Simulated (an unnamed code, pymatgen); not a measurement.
**Simulating diffraction from TiMn**

Aim: the powder lines of TiMn, from the structure by a short script. The structure is made up (other elements in a known structure type) and was relaxed with DFT (PBE) in that symmetry; it need not be stable.

Library: pymatgen 2026.9.24; kinematic powder X-ray diffraction, neutral independent atoms without anomalous dispersion, Lorentz-polarisation factor of an unpolarised beam without monochromator. For the neutron runs: kinematic powder neutron diffraction, constant wavelength, bound coherent scattering lengths of natural elements, Lorentz factor 1/(sin² θ cos θ), nuclear scattering alone.

## Run 1: Mo Kα1 X-rays, λ = 0.7093 Å

sample.cif:

```cif
data_sample
_cell_length_a 4.83914
_cell_length_b 4.83914
_cell_length_c 4.83914
_cell_angle_alpha 90.0000
_cell_angle_beta 90.0000
_cell_angle_gamma 90.0000
_space_group_name_H-M_alt 'P2_13'
_space_group_IT_number 198
loop_
_space_group_symop_operation_xyz
  'x,y,z'
  '-x+1/2,-y,z+1/2'
  'x+1/2,-y+1/2,-z'
  '-x,y+1/2,-z+1/2'
  'z,x,y'
  'z+1/2,-x+1/2,-y'
  '-z,x+1/2,-y+1/2'
  '-z+1/2,-x,y+1/2'
  'y,z,x'
  '-y,z+1/2,-x+1/2'
  '-y+1/2,-z,x+1/2'
  'y+1/2,-z+1/2,-x'
loop_
_atom_site_label
_atom_site_type_symbol
_atom_site_fract_x
_atom_site_fract_y
_atom_site_fract_z
_atom_site_occupancy
  Mn1 Mn 0.15077 0.15077 0.15077 1
  Ti1 Ti 0.84515 0.84515 0.84515 1
```

run.py:

```python
from pymatgen.analysis.diffraction.xrd import XRDCalculator
from pymatgen.core import Structure

s = Structure.from_file("sample.cif")
print(s.composition.formula, "|", len(s), "sites | density %.3f g/cm^3" % s.density)
calc = XRDCalculator(wavelength="MoKa1")
pat = calc.get_pattern(s, two_theta_range=(0, 35))
from math import pi
print("  2theta        Q        d        I  hkl")
for tt, d, i, hkls in zip(pat.x, pat.d_hkls, pat.y, pat.hkls):
    if i >= 0.1:
        print(f"{tt:8.3f} {2 * pi / d:8.4f} {d:8.4f} {i:8.2f}  " + " ".join("(" + " ".join(map(str, h["hkl"])) + ")x%d" % h["multiplicity"] for h in hkls))
```

```console
$ python run.py
```

```text
Ti4 Mn4 | 8 sites | density 6.026 g/cm^3
  2theta        Q        d        I  hkl
  11.898   1.8362   3.4218     1.06  (1 1 0)x12
  14.585   2.2489   2.7939     8.51  (1 1 1)x8
  16.857   2.5968   2.4196    13.44  (2 0 0)x6
  18.864   2.9033   2.1641   100.00  (2 1 0)x24
  20.683   3.1804   1.9756    49.76  (2 1 1)x24
  23.927   3.6725   1.7109     1.09  (2 2 0)x12
  25.402   3.8952   1.6130     9.15  (3 0 0)x6 (2 2 1)x24
  26.801   4.1059   1.5303     0.25  (3 1 0)x24
  28.135   4.3063   1.4591     9.76  (3 1 1)x24
  29.414   4.4978   1.3969     0.30  (2 2 2)x8
  30.644   4.6815   1.3421     2.38  (3 2 0)x24
  31.831   4.8582   1.2933    35.46  (3 2 1)x48
  34.093   5.1936   1.2098     7.15  (4 0 0)x6
```

Run time: 1.1 s on 4 threads of Intel(R) Xeon(R) 6975P-C (Granite Rapids) (shared host), peak memory 0.2 GiB.

13 lines are printed; the strongest is 210 at 18.86° (d = 2.164 Å).

## Run 2: neutrons of λ = 1 Å

Contents of run.py:

```python
from pymatgen.analysis.diffraction.neutron import NDCalculator
from pymatgen.core import Lattice, Structure

s = Structure.from_spacegroup(
    "P2_13", Lattice.cubic(4.83914),
    ["Mn", "Ti"],
    [[0.15077, 0.15077, 0.15077],
     [0.84515, 0.84515, 0.84515]], tol=1e-3)
print(s.composition.formula, "|", len(s), "sites | density %.3f g/cm^3" % s.density)
calc = NDCalculator(wavelength=1, debye_waller_factors={"Mn": 0.6, "Ti": 0.95})
pat = calc.get_pattern(s, two_theta_range=(1, 50))
print("2theta      d       I   hkl x multiplicity")
for tt, d, i, hkls in zip(pat.x, pat.d_hkls, pat.y, pat.hkls):
    if i >= 0.5:
        print("%7.3f %7.4f %7.2f  " % (tt, d, i) + " ".join("(" + " ".join(map(str, h["hkl"])) + ")x%d" % h["multiplicity"] for h in hkls))
```

```console
$ python run.py
```

```text
Ti4 Mn4 | 8 sites | density 6.026 g/cm^3
2theta      d       I   hkl x multiplicity
 20.619  2.7939    6.86  (1 1 1)x8
 23.852  2.4196   12.38  (2 0 0)x6
 26.717  2.1641  100.00  (2 1 0)x24
 29.321  1.9756   54.15  (2 1 1)x24
 33.985  1.7109    1.39  (2 2 0)x12
 36.115  1.6130   12.34  (3 0 0)x6 (2 2 1)x24
 40.081  1.4591   14.68  (3 1 1)x24
 43.745  1.3421    3.78  (3 2 0)x24
 45.487  1.2933   62.56  (3 2 1)x48
 48.824  1.2098   13.82  (4 0 0)x6
```

It took 1.2 s on 4 threads of Intel(R) Xeon(R) 6975P-C (Granite Rapids), with other jobs on the host, peak memory 0.2 GiB.

10 lines are printed; the strongest is 210 at 26.72° (d = 2.164 Å).

## Run 3: Mo Kα (mean) X-rays, λ = 0.71073 Å

run.py:

```python
from pymatgen.analysis.diffraction.xrd import XRDCalculator
from pymatgen.core import Structure

s = Structure.from_file("sample.cif")
print(s.composition.formula, "|", len(s), "sites | density %.3f g/cm^3" % s.density)
calc = XRDCalculator(wavelength="MoKa", debye_waller_factors={"Mn": 1.05, "Ti": 0.97})
pat = calc.get_pattern(s, two_theta_range=(0, 35))
print("2theta      d       I   hkl x multiplicity")
for tt, d, i, hkls in zip(pat.x, pat.d_hkls, pat.y, pat.hkls):
    if i >= 1:
        print("%7.3f %7.4f %7.2f  " % (tt, d, i) + " ".join("(" + " ".join(map(str, h["hkl"])) + ")x%d" % h["multiplicity"] for h in hkls))
```

```console
$ python run.py
```

```text
Ti4 Mn4 | 8 sites | density 6.026 g/cm^3
2theta      d       I   hkl x multiplicity
 11.922  3.4218    1.11  (1 1 0)x12
 14.615  2.7939    8.88  (1 1 1)x8
 16.891  2.4196   13.74  (2 0 0)x6
 18.902  2.1641  100.00  (2 1 0)x24
 20.726  1.9756   48.70  (2 1 1)x24
 23.976  1.7109    1.03  (2 2 0)x12
 25.454  1.6130    8.39  (3 0 0)x6 (2 2 1)x24
 28.193  1.4591    8.56  (3 1 1)x24
 30.707  1.3421    1.97  (3 2 0)x24
 31.897  1.2933   29.19  (3 2 1)x48
 34.164  1.2098    5.63  (4 0 0)x6
```

Time and hardware: 1 s on 4 threads of Intel(R) Xeon(R) 6975P-C (Granite Rapids), with other jobs on the host, peak memory 0.2 GiB.

11 lines are printed; the strongest is 210 at 18.90° (d = 2.164 Å).

**Reading.** The cell of run 1 is cubic, P2_13. In the true structure no condition holds for general hkl: the lattice is primitive. Further conditions: h00: h=2n (conditions on zones mark glide planes, those on rows screw axes). Absences alone leave P2_13 and P4_232; intensities must choose among them.

[Logs are printed without paths, hosts, clocks, repeated set-up lines and the standing remarks that a program may print on its own settings, such as how far it seeks lower states.]

[A formula made up here can match a known compound.]
